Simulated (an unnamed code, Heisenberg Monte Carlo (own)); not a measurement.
# 1 ML Co on Pd(001), 3 substrate layers: the spin model worked by hand

The couplings of 1 ML Co on Pd(001), 3 substrate layers come from one DFT run. What ordering temperature do they give in mean field, and can the program's values be reproduced by hand?

Calculated with the unnamed code; PBEsol; plane-wave spin-polarised DFT, collinear, PAW, exchange couplings from one run's states; PAW set soft_1.

In doubt: couplings from runs with rigid moments are approximate, which bears on exchange couplings and what follows from them.

**1. Starting point**

The cell holds 4 atoms: 3 Pd and 1 Co. Cell: a = 2.753 Å, b = 2.753 Å, c = 19.656 Å, α = 90.0°, β = 90.0°, γ = 90.0°. pseudomorphic film on a typed substrate lattice, hard-sphere layer spacings, unrelaxed, 14 A of vacuum. Vacuum lies along c.

**2. Given**

input.yaml reads:

```yaml
crystal:
  lattice:
    - [2.752767, 0.0, 0.0]
    - [0.0, 2.752767, 0.0]
    - [0.0, 0.0, 19.656243]
  atoms:
    - { symbol: Pd, position: [0.0, 0.0, 0.356121] }
    - { symbol: Pd, position: [0.5, 0.5, 0.455148] }
    - { symbol: Pd, position: [0.0, 0.0, 0.554175] }
    - { symbol: Co, position: [0.5, 0.5, 0.643879], spin: 2.1 }
magnetization:
  spin_polarized: true
kpoints:
  mp_grid: { grid: [14, 14, 1] }
  band_path:
    path: [[0.0, 0.0, 0.0], [0.0, 0.5, 0.0], [0.5, 0.5, 0.0], [0.0, 0.0, 0.0]]
    npoints: 11
hamiltonian:
  xc: pbesol
  pseudopotentials: { kind: paw, paw: { folder: soft_1 }, xc_functional: pbe }
scf:
  occupations: { method: fermi_dirac, width: 0.15 }
  lower_state_search: "off"
output:
  write_bands: true
  eigenstates:
    nscf_kmesh: { grid: [20, 20, 1] }
    top_band: c72
    exchange_couplings: { magnetic: [{ species: Co }] }
checkpoint:
  read: ground.run
```

Launch:

```sh
dft run input.yaml --threads 4 --pin off --max-ram 8192MiB --backend cpu --events-out ev --progress --plain --runs-dir out
```

Numbers of over 12 decimals in the logs are rounded to 6 here.

Output:

```text
[...]
k-point 0 ↑: bands = [... 32 lower, 2.9984, 2.9984, 3.0208, 3.5141, 4.0317, 4.0317, 4.0726, 4.9913, ... 5 higher]
  k-point 1 ↑: bands = [... 32 lower, 2.8844, 3.0773, 3.0790, 3.4612, 3.8448, 3.9950, 4.0840, 5.2221, ... 5 higher]
  k-point 2 ↑: bands = [... 32 lower, 2.7413, 3.0330, 3.0615, 3.3608, 3.8396, 3.8899, 4.1105, 5.7583, ... 5 higher]
  k-point 35 ↓: bands = [... 32 lower, 4.5054, 4.6414, 4.8263, 5.0742, 7.8807, 7.8807, 10.4068, 10.4068, ... 5 higher]
[key lines of the parts left out:]
SCF converged after 3 iterations
Magnetization: 2.5006 μB (36.7503 up, 34.2497 down)
Free energy (F): -25810.843227 eV
Fermi energy:    4.180645 eV
```

Wall time 4.9 min (4 threads of Arm Neoverse V2, shared host); peak memory 2.4 GiB; 19 min of CPU time.

This run about the ferromagnetic state, at constrained moments, gave the couplings below. The convention is E = −Σ J_ij e_i·e_j over ordered pairs of unit vectors, so every pair counts twice and J > 0 favours parallel moments. The Co atoms that carry the moments see the same couplings, so one of them stands for all; s is +1 for neighbours whose moment is parallel in this state and −1 for opposed ones.

| distance (Å) | neighbours z | s | J (meV) |
| --- | --- | --- | --- |
| 2.75 | 4 | +1 | 24.4 |
| 3.89 | 4 | +1 | 2.85 |

Shells beyond 3.89 Å are left out: from this cut on the running sum stays, over the next shells, within 2.5 % of the sum out to 8.3 Å, so closeness to the program's value is partly built in; the exercise shows the formula.

**3. Mean-field temperature**

In mean field each spin sees h = 2 J₀ m along its own direction, with J₀ = Σ z s J (the 2 comes from counting each pair twice). For classical unit spins m = coth x − 1/x with x = h/k_BT, which is x/3 for small x, so order sets in at k_BT = 2 J₀/3.

| distance (Å) | z × s × J | term (meV) | running J₀ (meV) | 2 J₀/3k_B (K) |
| --- | --- | --- | --- | --- |
| 2.75 | 4 × (+1) × (24.4) | 97.6 | 97.6 | 755 |
| 3.89 | 4 × (+1) × (2.85) | 11.4 | 109 | 843 |

With k_B = 0.08617 meV/K: T = 2 × 109 / (3 × 0.08617) = 843 K. The program, summing all shells, gives 857 K.

**4. A magnon energy**

A small precession e_i ∝ exp(iq·R_i) about the ferromagnet obeys ħω(q) = (2g/μ)[J(0) − J(q)], without damping, with g = 2, μ = 2.494 the moment in Bohr magnetons that a rotation carries, and J(q) = Σ J cos(q·R). At the point M, q = (0.500, 0.500, 0.000) in fractions of the reciprocal vectors:

| distance (Å) | z | Σ cos(q·R) | (z − Σ cos) × J (meV) |
| --- | --- | --- | --- |
| 2.75 | 4 | -4.00 | 195 |
| 3.89 | 4 | 4.00 | 0 |

The sum is 195 meV, so ħω = 4 × 195.2 / 2.494 = 313 meV. The program's branch has 322 meV there.

**5. A check against total energies**

The energy of a collinear order is −Σ z s J a spin, with the signs s of that order. Summed by program over every pair out to 8.3 Å, against the free energies of self-consistent runs at a smearing of 0.15 eV (meV a magnetic atom, above «ferro +»; q in fractions of the reciprocal vectors of the smallest cell):

| typed order | from the couplings | self-consistent | largest moment (μB) |
| --- | --- | --- | --- |
| antiferro q=(0,1/2,0) +− | 123 | 130 | 1.98 |
| antiferro q=(1/2,1/2,0) +− | 201 | 202 | 1.91 |

**6. Results**

- J₀ from the table: 109 meV
- mean-field temperature by hand: 843 K
- mean-field temperature of the program: 857 K
- magnon at M, by hand and by the program: 313 and 322 meV

In words: The table gives J₀ = 109 meV and a mean-field temperature of 843 K, 1.6 % from the program's value. Summed by distance, the neighbours at 2.75 Å support the order most, with 97.6 meV. The couplings miss the energies of the other orders by up to 5 %; leaving out the last 1 Å of pairs moves the sums by up to 0.0858 meV.

What this leaves open: Isotropic couplings in fewer than three dimensions give no order above 0 K, so the mean-field number is a scale of the couplings and no transition. In sibling runs with other settings (the kind of rotation; 1 of 1 at rigid moments) this order has 763 K in mean field. This exercise is set only for crystals whose listed pairs give the program's mean-field value within 4 %, so that agreement is no test of the method. Temperatures are for classical spins of fixed length. The program's own search for lower states was off in the run that this rests on.

[Logs and program files are shortened in this print: banners, set-up blocks, solver, clock and traceback lines can be left out without a mark of their own.]

[Logs are printed without paths, hosts, clocks, repeated set-up lines and the standing remarks that a program may print on its own settings, such as how far it seeks lower states.]

[Hosts, paths, dates, database ids (printed as entryN), source tags and the programs' standing remarks are cut or masked in the printed files.]

[Where a cell is said to come from a database of computed structures, the database is the Materials Project.]
